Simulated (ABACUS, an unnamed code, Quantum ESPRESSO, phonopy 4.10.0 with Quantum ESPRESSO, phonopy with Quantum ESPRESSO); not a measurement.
**BaY (Pm-3m): zone-centre modes from displaced atoms**

Is this structure of BaY (Pm-3m) stable at the zone centre?

Main program and level: Quantum ESPRESSO 7.5; DFT LDA, scalar-relativistic, plane waves, PseudoDojo norm-conserving pseudopotentials (first level).

The structure was built from a prototype and need not be the compound's stable phase.

## (1) The starting structure

It takes space group Pm-3m (No. 221, cubic). Conventional cell: a = 4.501 Å, b = 4.501 Å, c = 4.501 Å, α = 90.00°, β = 90.00°, γ = 90.00°. Nearest to Ba lie 8 Y at 3.90 Å. Y has 8 Ba at 3.90 Å nearest. Farther neighbours are not listed.

## (2) A probe with smearing

A cheap run with smearing and empty bands tells whether the crystal has a gap, which sets the smearing width and the k meshes later on.

This step: DFT LDA, scalar-relativistic, plane waves, PAW; PAW set soft_1 (unnamed code).

input.yaml reads:

```yaml
crystal:
  lattice:
    - [4.50123423, 0.0, 0.0]
    - [0.0, 4.50123423, 0.0]
    - [0.0, 0.0, 4.50123423]
  atoms:
    - { symbol: Ba, position: [0.0, 0.0, 0.0] }
    - { symbol: "Y", position: [0.5, 0.5, 0.5] }
kpoints:
  mp_grid: { grid: [4, 4, 4] }
hamiltonian:
  xc: lda
  pseudopotentials: { kind: paw, paw: { folder: soft_1 }, xc_functional: pbe }
scf:
  occupations: { method: gaussian, width: 0.1 }
output:
  forces: true
  stress: true
  eigenvalues: true
```

Command:

```
$ dft run input.yaml --threads 2 --pin off --max-ram 5120MiB --backend cpu --events-out ev --progress --plain --runs-dir out
```

Numbers of over 12 decimals in the logs are rounded to 6 here.

What it wrote:

```text
Engine: dft, x86_64-unknown-linux-gnu
Pseudopotentials: kind: paw
Pseudopotential: Ba, paw, valence charge 10, recommended cutoff 420 eV (normal), soft_1/Ba.paw
Pseudopotential: Y, paw, valence charge 11, recommended cutoff 420 eV (normal), soft_1/Y.paw
Functional definition: SPW92
  exchange = slater_x
  correlation = pw_c
Crystal: 2 atoms, lattice volume = 91.200 Å³
Basis set: ecut = 420 eV, 1791 PW (Γ)
Bands: 15, of which v1, the nominal top of the filled ones, is band 11 counted from 1 (10 counted from 0)
Symmetry: 48 space group operations
Space group: Pm-3m (ITA 221), of the structure as read, at distance tolerance 4.5e-5 Å
k-points: 10 of 64
Non-local potential: Ba, projectors of the file, l = 0: 3, l = 1: 2, l = 2: 2, l = 3: 2
Non-local potential: Y, projectors of the file, l = 0: 3, l = 1: 2, l = 2: 2, l = 3: 1
[...]
E_ewald      = -1285.165714
  E_core_change = 0.612105  (= ΣΔE_core)
  E_smearing   = -0.028855  (= −TS)
  E_closure    = -0.000000  (closes the sum)
  Σ components = -9524.472718   (vs F -9524.472718, Δ=0.00e0)
--- Forces (eV/Å), atoms counted from 1 ---
  atom   1  Ba    -0.00000000    -0.00000000    -0.00000000
  atom   2  Y      0.00000000     0.00000000     0.00000000
  max |Σ_I F_I| component: 8.94e-30 eV/Å
--- Stress (GPa, compression-positive) ---
       -2.794290       0.000000      -0.000000
       -0.000000      -2.794290      -0.000000
        0.000000      -0.000000      -2.794290
  P = ⅓ Tr σ = -2.7943 GPa (-27.943 kbar)
--- Band table (eV; the first three rows and the last of 10) ---
  k-point 0: bands = [... 7 lower, -5.9361, 3.6069, 6.2776, 6.2776, 8.6180, 8.6180, 8.6180, 10.5346]
  k-point 1: bands = [... 7 lower, -5.9287, 4.2967, 6.5976, 6.6360, 8.5072, 8.5072, 8.8244, 9.4898]
  k-point 2: bands = [... 7 lower, -5.9213, 5.7893, 5.9395, 7.3514, 8.2843, 8.5000, 8.5000, 9.0984]
  k-point 9: bands = [... 7 lower, -6.1488, 7.1026, 7.1026, 7.1026, 7.7470, 7.7470, 7.7470, 9.4559]
[key lines of the parts left out:]
SCF converged after 7 iterations
Free energy (F): -9524.472718 eV
Fermi energy:    7.184200 eV
```

Elapsed: 0.87 s, on 2 threads of AMD EPYC 7B13 (Zen 3), shared host; peak memory 0.35 GiB.

Worked out from the results:

* pressure: -2.794 GPa
* volume per atom: 45.60 Å³
* gap on the k-mesh: 0 eV

No gap opens on this mesh, so smearing is kept; the start stands at -2.8 GPa.

## (3) Relaxing the cell, ABACUS LDA

A level has its own equilibrium cell, which is sought here. Plane waves with PseudoDojo NC potentials: the basis doesn't move with the atoms and converges with the cutoff.

This step: DFT LDA, scalar-relativistic, plane waves, PseudoDojo norm-conserving pseudopotentials (ABACUS 3.10.1).

relax.py reads:

```python
import os
import numpy as np
from ase.io import read, write
import re
import subprocess
from ase.calculators.calculator import Calculator, all_changes
from ase.data import atomic_masses, atomic_numbers
from ase.units import Bohr, GPa
from ase.constraints import FixSymmetry
from ase.optimize import BFGS
from ase.filters import FrechetCellFilter

INPUT = """INPUT_PARAMETERS
calculation scf
basis_type pw
dft_functional lda
ecutwfc 75.0
pseudo_dir ../pseudo
smearing_method fd
smearing_sigma 0.00735
scf_thr 1e-10
scf_nmax 200
mixing_type broyden
mixing_beta 0.5
symmetry 1
cal_force 1
cal_stress 1
"""
KPT = "K_POINTS\n0\nGamma\n10 10 10 0 0 0\n"


class Abacus(Calculator):
    implemented_properties = ['energy', 'free_energy', 'forces', 'stress']

    def calculate(self, atoms=None, properties=None, system_changes=all_changes):
        super().calculate(atoms, properties, system_changes)
        a, d = self.atoms, self.directory
        elements = list(dict.fromkeys(a.symbols))
        stru = 'ATOMIC_SPECIES\n' + ''.join(f'{e} {atomic_masses[atomic_numbers[e]]:.4f} {e}.upf\n' for e in elements)
        stru += f'\nLATTICE_CONSTANT\n{1 / Bohr:.10f}\n\nLATTICE_VECTORS\n' + ''.join('%.10f %.10f %.10f\n' % tuple(v) for v in a.cell)
        stru += '\nATOMIC_POSITIONS\nDirect\n'
        for e in elements:
            x = a.get_scaled_positions(wrap=False)[a.symbols == e]
            stru += f'\n{e}\n0.0\n{len(x)}\n' + ''.join('%.10f %.10f %.10f 1 1 1\n' % tuple(v) for v in x)
        os.makedirs(d, exist_ok=True)
        for name, text in (('INPUT', INPUT), ('KPT', KPT), ('STRU', stru)):
            open(f'{d}/{name}', 'w').write(text)
        subprocess.run('abacus > abacus.out', shell=True, cwd=d, check=True)
        log = open(f'{d}/OUT.ABACUS/running_scf.log').read()
        if 'convergence has not been achieved' in log:
            raise RuntimeError('SCF not converged')
        rows = lambda head, n, k: np.array([l.split()[-3:] for l in log.split(head)[-1].split('\n') if len(l.split()) == k and re.search(r'\d\.\d', l)][:n], float)
        self.results['energy'] = self.results['free_energy'] = float(re.findall(r'!FINAL_ETOT_IS\s+(\S+)', log)[-1])
        self.results['forces'] = rows('TOTAL-FORCE (eV/Angstrom)', len(a), 4)
        if 'TOTAL-STRESS' in log:
            self.results['stress'] = -rows('TOTAL-STRESS (KBAR)', 3, 3).flat[[0, 4, 8, 5, 2, 1]] * 0.1 * GPa


def calculator(label):
    return Abacus(directory=label)

atoms = read('POSCAR')
atoms.set_constraint(FixSymmetry(atoms, symprec=1e-3))
atoms.calc = calculator('relax')
opt = BFGS(FrechetCellFilter(atoms), trajectory='relax.traj')
if not opt.run(fmax=0.002, steps=80):
    raise RuntimeError('relaxation not converged')
print('cell', atoms.cell.cellpar().round(4), 'volume per atom', round(atoms.get_volume() / len(atoms), 4))
```

POSCAR reads:

```
Ba Y 
 1.0000000000000000
     4.5012342299999997    0.0000000000000000    0.0000000000000000
     0.0000000000000000    4.5012342299999997    0.0000000000000000
     0.0000000000000000    0.0000000000000000    4.5012342299999997
 Ba  Y  
   1   1
Direct
  0.0000000000000000  0.0000000000000000  0.0000000000000000
  0.4999999999999999  0.4999999999999999  0.4999999999999999
```

Command:

```
$ OMP_NUM_THREADS=2 python relax.py
```

What it wrote:

```text
Info: Local MPI proc number: 1,OpenMP thread number: 2,Total thread number: 2,Local thread limit: 128
Info: Local MPI proc number: 1,OpenMP thread number: 2,Total thread number: 2,Local thread limit: 128
```

The run was cut off at its time limit.

The time allotted to this level ran out, so this level gives no phonons.

## (4) Relaxing the cell, Quantum ESPRESSO LDA

A level has its own equilibrium cell, which is sought here. Plane waves with PseudoDojo NC potentials: the basis doesn't move with the atoms and converges with the cutoff.

This step: DFT LDA, scalar-relativistic, plane waves, PseudoDojo norm-conserving pseudopotentials (Quantum ESPRESSO 7.5).

relax.py reads:

```python
import os
import numpy as np
from ase.io import read, write
from ase.calculators.espresso import Espresso, EspressoProfile
from ase.constraints import FixSymmetry
from ase.optimize import BFGS
from ase.filters import FrechetCellFilter

def calculator(label):
    return Espresso(profile=EspressoProfile(command='mpirun -n 2 pw.x -nk 2', pseudo_dir=os.path.abspath('pseudo')), directory=label,
                    pseudopotentials={'Ba': 'Ba.upf', 'Y': 'Y.upf'}, kpts=(10, 10, 10),
                    input_data=dict(ecutwfc=75.0, ecutrho=300.0, occupations='smearing', smearing='fd', degauss=0.00735, conv_thr=1e-10,
                                    mixing_beta=0.7, electron_maxstep=200, tprnfor=True, tstress=True))

atoms = read('POSCAR')
atoms.set_constraint(FixSymmetry(atoms, symprec=1e-3))
atoms.calc = calculator('relax')
opt = BFGS(FrechetCellFilter(atoms), trajectory='relax.traj')
if not opt.run(fmax=0.002, steps=80):
    raise RuntimeError('relaxation not converged')
print('cell', atoms.cell.cellpar().round(4), 'volume per atom', round(atoms.get_volume() / len(atoms), 4))
```

POSCAR is that of step 3.

Command:

```
$ python relax.py
```

What it wrote:

```text
[clock times left out]
Step          Energy          fmax
BFGS:    0    -1877.607179        0.819357
BFGS:    1    -1877.634616        0.744580
BFGS:    2    -1877.752983        0.096679
BFGS:    3    -1877.754747        0.009938
BFGS:    4    -1877.754763        0.000070
cell [ 4.2474  4.2474  4.2474 90.     90.     90.    ] volume per atom 38.3111
```

Relaxation path:

| step | energy less that of the first step (eV) | volume (Å³) |
| --- | --- | --- |
| 1 | 0.0000 | 91.20 |
| 2 | -0.0274 | 89.61 |
| 3 | -0.1458 | 75.24 |
| 4 | -0.1476 | 76.77 |
| 5 | -0.1476 | 76.62 |

| conventional cell, symmetrised | before | after | change |
| --- | --- | --- | --- |
| a (Å) | 4.501 | 4.247 | -5.6 % |
| b (Å) | 4.501 | 4.247 | -5.6 % |
| c (Å) | 4.501 | 4.247 | -5.6 % |
| volume (Å³/atom) | 45.60 | 38.31 | -16.0 % |

The relaxed structure:

```
CELL_PARAMETERS angstrom
4.24735 0.00000 0.00000
0.00000 4.24735 0.00000
0.00000 0.00000 4.24735
ATOMIC_POSITIONS crystal
Ba 0.00000 0.00000 0.00000
Y 0.50000 0.50000 0.50000
```

Worked out from the results:

* volume per atom: 38.31 Å³

The cutoff is raised for this step, since the stress converges more slowly than the forces and a low one would shrink the cell.

## (5) Displaced cells, Quantum ESPRESSO LDA (own cell)

At the zone centre all cells move alike, so single atoms of the unit cell are moved, by 0.01 Å along the few directions that symmetry leaves unlike.

forces.py reads:

```python
import os
import numpy as np
from ase.io import read, write
from ase.calculators.espresso import Espresso, EspressoProfile
from glob import glob

def calculator(label):
    return Espresso(profile=EspressoProfile(command='mpirun -n 2 pw.x -nk 2', pseudo_dir=os.path.abspath('pseudo')), directory=label,
                    pseudopotentials={'Ba': 'Ba.upf', 'Y': 'Y.upf'}, kpts=(10, 10, 10),
                    input_data=dict(ecutwfc=60.0, ecutrho=240.0, occupations='smearing', smearing='fd', degauss=0.00735, conv_thr=1e-10,
                                    mixing_beta=0.7, electron_maxstep=200, tprnfor=True, tstress=False))

forces = []
for name in sorted(glob('POSCAR-*')):
    atoms = read(name, format='vasp')
    atoms.calc = calculator(name.replace('POSCAR', 'disp'))
    forces.append(atoms.get_forces())
    print(name, 'energy', round(atoms.get_potential_energy(), 6), 'eV  largest force', round(float(abs(forces[-1]).max()), 5), 'eV/A', flush=True)
np.save('forces.npy', np.array(forces))
```

POSCAR reads:

```
Ba Y 
 1.0000000000000000
     4.2473518999999982    0.0000000000000000    0.0000000000000000
     0.0000000000000000    4.2473518999999982    0.0000000000000000
     0.0000000000000000    0.0000000000000000    4.2473518999999982
 Ba  Y  
   1   1
Direct
  0.0000000000000000  0.0000000000000000  0.0000000000000000
  0.4999999999999999  0.4999999999999999  0.4999999999999999
```

displace.py reads:

```python
import phonopy
from phonopy.interface.calculator import read_crystal_structure, write_supercells_with_displacements

cell, info = read_crystal_structure('POSCAR', interface_mode='vasp')
ph = phonopy.Phonopy(cell, supercell_matrix=[1, 1, 1], primitive_matrix='P')
ph.generate_displacements(distance=0.01)
write_supercells_with_displacements('vasp', ph.supercell, ph.supercells_with_displacements)
ph.save('phonopy_disp.yaml')
print(len(ph.supercells_with_displacements), 'displaced supercells of', len(ph.supercell), 'atoms')
```

Command:

```
$ python displace.py
$ python forces.py
```

What it wrote:

```text
POSCAR-001 energy -1877.742444 eV  largest force 0.02153 eV/A
POSCAR-002 energy -1877.742444 eV  largest force 0.02153 eV/A
```

The largest force component is 0.022 eV/Å.

## (6) Force constants by phonopy, Quantum ESPRESSO LDA (own cell)

Forces over shifts give the constants, symmetry fills in the rest, and the drift of the forces is removed so that the acoustic modes vanish at Γ.

phonons.py reads:

```python
import numpy as np
import phonopy

ph = phonopy.load('phonopy_disp.yaml', produce_fc=False, is_nac=False)
f = np.load('forces.npy')
ph.forces = f - f.mean(axis=1, keepdims=True)
ph.produce_force_constants()
ph.symmetrize_force_constants()
ph.run_qpoints([[0, 0, 0]])
print('THz', np.round(ph.qpoints.frequencies[0], 3))
ph.set_irreps([0, 0, 0], degeneracy_tolerance=0.05)
ph.show_irreps()
```

Command:

```
$ python phonons.py
```

What it wrote:

```text
THz [-0.     0.     0.     3.122  3.122  3.122]

-------------------------------
  Irreducible representations
-------------------------------
q-point: [0. 0. 0.]
Point group: m-3m
Point group at q-point: m-3m

Original rotation matrices:

     1         2         3         4         5         6
 --------  --------  --------  --------  --------  --------
  1  0  0  -1  0  0   0 -1  0   0  1  0  -1  0  0   1  0  0
  0  1  0   0 -1  0   1  0  0  -1  0  0   0 -1  0   0  1  0
  0  0  1   0  0 -1   0  0  1   0  0 -1   0  0  1   0  0 -1

     7         8         9        10        11        12
 --------  --------  --------  --------  --------  --------
  0  1  0   0 -1  0   1  0  0  -1  0  0   0 -1  0   0  1  0
 -1  0  0   1  0  0   0 -1  0   0  1  0  -1  0  0   1  0  0
  0  0  1   0  0 -1   0  0 -1   0  0  1   0  0 -1   0  0  1

    13        14        15        16        17        18
 --------  --------  --------  --------  --------  --------
 -1  0  0   1  0  0   0  1  0   0 -1  0   0  0  1   0  0 -1
  0  1  0   0 -1  0   1  0  0  -1  0  0   1  0  0  -1  0  0
  0  0 -1   0  0  1   0  0 -1   0  0  1   0  1  0   0 -1  0

    19        20        21        22        23        24
 --------  --------  --------  --------  --------  --------
  0  0  1   0  0 -1   0  0  1   0  0 -1   0  0  1   0  0 -1
  0 -1  0   0  1  0  -1  0  0   1  0  0   0  1  0   0 -1  0
  1  0  0  -1  0  0   0 -1  0   0  1  0  -1  0  0   1  0  0

    25        26        27        28        29        30
 --------  --------  --------  --------  --------  --------
  0  0 -1   0  0  1   0  0 -1   0  0  1   0  0 -1   0  0  1
  1  0  0  -1  0  0   0 -1  0   0  1  0  -1  0  0   1  0  0
  0 -1  0   0  1  0  -1  0  0   1  0  0   0  1  0   0 -1  0

    31        32        33        34        35        36
 --------  --------  --------  --------  --------  --------
  0  0 -1   0  0  1   0  1  0   0 -1  0   1  0  0  -1  0  0
[...]
37        38        39        40        41        42
 --------  --------  --------  --------  --------  --------
[...]
43        44        45        46        47        48
 --------  --------  --------  --------  --------  --------
[...]
Transformation matrix:

 1.000  0.000  0.000
 0.000  1.000  0.000
 0.000  0.000  1.000

Rotation matrices after transformation matrix:

     E         i        C4        S4       C4^2       sgh
 --------  --------  --------  --------  --------  --------
[...]
C4        S4       C4^2       sgh       C2        sgd
 --------  --------  --------  --------  --------  --------
[...]
C4^2       sgh       C2        sgd       C3        S6
 --------  --------  --------  --------  --------  --------
[...]
C2        sgd       C3        S6        C4        S4
 --------  --------  --------  --------  --------  --------
[...]
C3        S6        C2        sgd       C3        S6
 --------  --------  --------  --------  --------  --------
[...]
C4        S4        C3        S6        C4        S4
 --------  --------  --------  --------  --------  --------
[...]
0  1  0   0 -1  0   0  0  1   0  0 -1   0  0  1   0  0 -1
  1  0  0  -1  0  0   1  0  0  -1  0  0   0 -1  0   0  1  0

    C3        S6        C2        sgd       C3        S6
 --------  --------  --------  --------  --------  --------
  0 -1  0   0  1  0  -1  0  0   1  0  0   0 -1  0   0  1  0
  0  0  1   0  0 -1   0  0  1   0  0 -1   0  0 -1   0  0  1
 -1  0  0   1  0  0   0  1  0   0 -1  0   1  0  0  -1  0  0

    C2        sgd       C3        S6        C4        S4
 --------  --------  --------  --------  --------  --------
 -1  0  0   1  0  0   0  1  0   0 -1  0   1  0  0  -1  0  0
  0  0 -1   0  0  1   0  0 -1   0  0  1   0  0 -1   0  0  1
  0 -1  0   0  1  0  -1  0  0   1  0  0   0  1  0   0 -1  0

Character table:

  1 (  -0.000): T1u
    ( 3,   0.0) ( 3, 180.0) ( 1,   0.0) ( 1, 180.0) ( 1, 180.0) ( 1,   0.0)
    ( 1,   0.0) ( 1, 180.0) ( 1, 180.0) ( 1,   0.0) ( 1, 180.0) ( 1,   0.0)
    ( 1, 180.0) ( 1,   0.0) ( 1, 180.0) ( 1,   0.0) ( 0,   0.0) ( 0,   0.0)
    ( 1, 180.0) ( 1,   0.0) ( 0,   0.0) ( 0,   0.0) ( 1,   0.0) ( 1, 180.0)
    ( 0,   0.0) ( 0,   0.0) ( 1, 180.0) ( 1,   0.0) ( 0,   0.0) ( 0,   0.0)
    ( 1,   0.0) ( 1, 180.0) ( 0,   0.0) ( 0,   0.0) ( 1,   0.0) ( 1, 180.0)
    ( 0,   0.0) ( 0,   0.0) ( 1, 180.0) ( 1,   0.0) ( 0,   0.0) ( 0,   0.0)
    ( 1, 180.0) ( 1,   0.0) ( 0,   0.0) ( 0,   0.0) ( 1,   0.0) ( 1, 180.0)

  4 (   3.122): T1u
    ( 3,   0.0) ( 3, 180.0) ( 1,   0.0) ( 1, 180.0) ( 1, 180.0) ( 1,   0.0)
    ( 1,   0.0) ( 1, 180.0) ( 1, 180.0) ( 1,   0.0) ( 1, 180.0) ( 1,   0.0)
    ( 1, 180.0) ( 1,   0.0) ( 1, 180.0) ( 1,   0.0) ( 0,   0.0) ( 0,   0.0)
    ( 1, 180.0) ( 1,   0.0) ( 0,   0.0) ( 0,   0.0) ( 1,   0.0) ( 1, 180.0)
    ( 0,   0.0) ( 0,   0.0) ( 1, 180.0) ( 1,   0.0) ( 0,   0.0) ( 0,   0.0)
    ( 1,   0.0) ( 1, 180.0) ( 0,   0.0) ( 0,   0.0) ( 1,   0.0) ( 1, 180.0)
    ( 0,   0.0) ( 0,   0.0) ( 1, 180.0) ( 1,   0.0) ( 0,   0.0) ( 0,   0.0)
    ( 1, 180.0) ( 1,   0.0) ( 0,   0.0) ( 0,   0.0) ( 1,   0.0) ( 1, 180.0)
```

Worked out from the results:

```yaml
highest_optical_zone_centre_mode_no_lo_to_term: 104.2 cm⁻¹
lowest_optical_zone_centre_mode: 104.2 cm⁻¹
```

No LO-TO term; unit eigenvectors of the mass-weighted matrix. The modes at Γ (shares of kinetic energy by element, %):

| mode | frequency (cm⁻¹) | symmetry | Ba % | Y % |
| --- | --- | --- | --- | --- |
| 1 | 0.0 | T1u | 61 | 39 |
| 2 | 0.0 | T1u | 61 | 39 |
| 3 | 0.0 | T1u | 61 | 39 |
| 4 | 104.2 | T1u | 39 | 61 |
| 5 | 104.2 | T1u | 39 | 61 |
| 6 | 104.2 | T1u | 39 | 61 |

Displacements in mode 4 (104.2 cm⁻¹), the largest set to 1:
```
Ba1  0.00  0.00 -0.65
Y2   0.00  0.00  1.00
```

The lowest optical mode at Γ lies at 104 cm⁻¹.

## (7) Summary of results

```json
{
 "space group after relaxation": "Pm-3m",
 "highest optical zone-centre mode (no LO-TO term) (first level)": "104.2 cm⁻¹"
}
```

What this shows: With Quantum ESPRESSO LDA the optical modes of BaY at the zone centre lie at 104 cm⁻¹, so it is stable at Γ. No phonons were obtained from ABACUS LDA. These are harmonic frequencies at zero temperature: anharmonic shifts and linewidths and thermal expansion are left out. Spin-orbit coupling is left out, which can matter for the heavy elements here. In a metal the frequencies hang on the k mesh and the smearing, most of all near Kohn anomalies. The runs are without spin polarisation, although the cell has an odd electron count or an open d or f shell, so a magnetic state was not tested. The unnamed code's run uses PAW files made for PBE under another functional. The structure is a hypothetical one, built on a prototype.

[Host names and launcher messages were left out of these logs when they were recorded.]

[Logs are printed without paths, hosts, clocks, repeated set-up lines and the standing remarks that a program may print on its own settings, such as how far it seeks lower states.]

[Hosts, paths, dates, database ids (printed as entryN), source tags and the programs' standing remarks are cut or masked in the printed files.]
